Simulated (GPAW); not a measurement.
# Screening of a field by 1T-IrO2 monolayer, part 2 of 2

Aim: the dipole that a field along the normal induces in 1T-IrO2 monolayer.

GPAW 26.7.0; GPAW, PAW setups; layer in a repeated cell with vacuum, relaxation of atoms and in-plane cell (the session's first sound run).

So far. Step 9 (In a field): The dipole is now 0.0274 e Å, against -3.9e-4 in the run without a field.

## (10) In a field

The input, run.py:

```python
import json
import numpy as np
from ase import Atoms
from gpaw import GPAW, PW
from gpaw.external import ConstantElectricField

slab = Atoms(
    ['O', 'Ir', 'O'],
    positions=[
        [1.55379, 0.89708, 8.00000],
        [0.00000, 0.00000, 8.91888],
        [-0.00000, 1.79417, 9.83775]],
    cell=[[3.10759, -0.0, 0.0], [-1.55379, 2.69125, 0.0], [0.0, 0.0, 17.8378]],
    pbc=[True, True, False])

slab.calc = GPAW(mode=PW(500), xc='PBE', kpts={'size': (12, 12, 1), 'gamma': True},
                 occupations={'name': 'fermi-dirac', 'width': 0.05}, nbands='160%',
                 convergence={'density': 1e-05}, maxiter=200,
                 poissonsolver={'dipolelayer': 'xy'},
                 external=ConstantElectricField(0.3, [0, 0, 1]),
                 symmetry={'tolerance': 1e-3}, txt='slab.txt')
result = {}
energy = slab.get_potential_energy()
fermi = slab.calc.get_fermi_level()
v = slab.calc.get_electrostatic_potential().mean((0, 1)) - fermi
n = slab.calc.get_pseudo_density().mean((0, 1))
L = slab.cell[2, 2]
z = np.arange(len(v)) * L / len(v)
low, high = slab.positions[:, 2].min(), slab.positions[:, 2].max()
below, above = np.interp([low - 5.8, high + 5.8], z, v)
slopes = [np.interp(x, z, np.gradient(v, z)) for x in (low - 5.8, high + 5.8)]
eps = np.array([[slab.calc.get_eigenvalues(k, s) for k in range(len(slab.calc.get_ibz_k_points()))]
                for s in range(slab.calc.get_number_of_spins())]) - fermi
top, bottom = eps[eps < 0].max(), eps[eps > 0].min()
dipole = slab.get_dipole_moment()[2]
print(f'energy {energy:.4f} eV, Fermi level {fermi:.4f} eV, dipole {dipole:.5f} e A')
print(f'potential 5.8 A off the faces, from the Fermi level: lower {below:.4f} eV, upper {above:.4f} eV')
print(f'slope of the potential there: lower {slopes[0]:.5f}, upper {slopes[1]:.5f} eV/A')
print(f'nearest levels on the mesh: {top:.4f} and {bottom:.4f} eV')
print('magnetic moment', round(slab.get_magnetic_moment(), 3))
result.update(energy=energy, fermi=fermi, dipole=dipole, below=below, above=above, slopes=slopes, edges=[top, bottom],
              z=z.tolist(), v=v.tolist(), n=n.tolist(), positions=slab.positions.tolist(),
              forces=slab.get_forces(apply_constraint=False).tolist(), moments=slab.get_magnetic_moments().tolist())
json.dump(result, open('result.json', 'w'))
```

Launch:

```
$ OMP_NUM_THREADS=1 OPENBLAS_NUM_THREADS=1 python run.py
```

Wall time 98 s (1 thread of Intel Xeon at 2.60GHz (Ice Lake), shared host); peak memory 0.35 GiB.

Electrostatic potential energy of an electron (without an applied field's), less the Fermi level, planar mean against z:

```
z (Å)  electrostatic potential energy of an electron (without an applied field's), less the Fermi level, planar mean (eV)
  0.0                                                                                                                6.33
  0.5                                                                                                                6.78
  1.0                                                                                                                6.77
  1.5                                                                                                                6.77
  2.0                                                                                                                6.77
  2.5                                                                                                                6.77
  3.0                                                                                                                6.77
  3.5                                                                                                                6.77
  4.0                                                                                                                6.77
  4.5                                                                                                                6.77
  5.0                                                                                                                6.77
  5.5                                                                                                                6.77
  6.0                                                                                                                6.75
  6.5                                                                                                                6.65
  7.0                                                                                                                6.07
  7.5                                                                                                                2.24
  8.0                                                                                                               -11.8
  8.5                                                                                                               -16.1
  9.0                                                                                                               -23.5
  9.5                                                                                                               -13.6
 10.0                                                                                                               -7.92
 10.5                                                                                                                3.58
 11.0                                                                                                                5.53
 11.5                                                                                                                5.83
 12.0                                                                                                                5.87
 12.5                                                                                                                5.88
 13.0                                                                                                                5.88
 13.5                                                                                                                5.88
 14.0                                                                                                                5.88
 14.5                                                                                                                5.88
 15.0                                                                                                                5.88
 15.5                                                                                                                5.89
 16.0                                                                                                                5.89
 16.5                                                                                                                5.89
 17.0                                                                                                                5.89
 17.5                                                                                                                5.95
```

The dipole is now 0.0411 e Å, against -3.9e-4 in the run without a field.

## (11) The series

The members are put on one axis.

This step: induced dipole against applied field (GPAW 26.7.0).

Table of dipole along the normal by field:

```csv
field (V/Å),dipole along the normal (e·Å)
-0.200,-0.0274
-0.100,-0.0137
-0.050,-0.00684
0.000,-3.9e-4
0.050,0.00685
0.100,0.0137
0.200,0.0274
0.300,0.0411
```

## (12) A changed run

One more run, with changed settings.

This step: GPAW, PAW setups; slab in vacuum (GPAW 26.7.0).

Edit run.py of step 10 so:

```diff
@@ -4,3 +4,2 @@
 from gpaw import GPAW, PW
-from gpaw.external import ConstantElectricField
 
@@ -15,7 +14,6 @@
 
-slab.calc = GPAW(mode=PW(500), xc='PBE', kpts={'size': (12, 12, 1), 'gamma': True},
+slab.calc = GPAW(mode=PW(500), xc='PBE', kpts={'size': (1, 1, 1), 'gamma': True},
                  occupations={'name': 'fermi-dirac', 'width': 0.05}, nbands='160%',
-                 convergence={'density': 1e-05}, maxiter=200,
+                 convergence={'density': 1e-05}, maxiter=75,
                  poissonsolver={'dipolelayer': 'xy'},
-                 external=ConstantElectricField(0.3, [0, 0, 1]),
                  symmetry={'tolerance': 1e-3}, txt='slab.txt')
```

Run time: 4.5 s. Hardware: 1 thread; peak memory 0.17 GiB.

The run finished. A setting was moved off its sound value on purpose, so it serves as a test and not as the result.

The fault put into the input: one k-point (kpts = [1, 1]).

The two runs compared:

| quantity | this run | sound run | difference |
| --- | --- | --- | --- |
| upper work function (eV) | 5.8119 | 6.3322 | -0.520 |
| lower work function (eV) | 5.8027 | 6.3229 | -0.520 |

One result that differs is the lower work function, 5.80 eV against 6.32 eV.

## (13) Outcome

| Quantity | Value |
| --- | --- |
| work function, upper and lower face | 6.332 and 6.323 eV |
| dipole along the normal | -3.9e-4 e Å |
| induced dipole per field | 0.137 e Å per V/Å |
| out-of-plane polarisability per area, α/(ε0 A) | 2.96 Å |

What this shows: The field induces 0.137 e Å per V/Å, a polarisable thickness α/(ε0 A) of 2.96 Å beside 1.84 Å between the outermost nuclei. A perfect conductor would give the distance between its two image planes; a dielectric of thickness t gives t(1 - 1/ε). The induced dipole is linear in the field over this range. The starting lattice was a guess from atomic radii; the relaxation moved it by 11 %. The small printed dipole stands for a step of 8.4 meV from the lower to the upper face, and the probes find 9.2 meV; values this small are near the numerical noise of both. The cell holds an odd number of electrons, so without spin polarisation it must come out metallic and without a moment, whatever its true state. The layer's cell and atoms come from the relaxation; spin-orbit coupling and temperature are left out.

[Logs are printed without paths, hosts, clocks, repeated set-up lines and the standing remarks that a program may print on its own settings, such as how far it seeks lower states.]

[Hosts, paths, dates, database ids (printed as entryN), source tags and the programs' standing remarks are cut or masked in the printed files.]
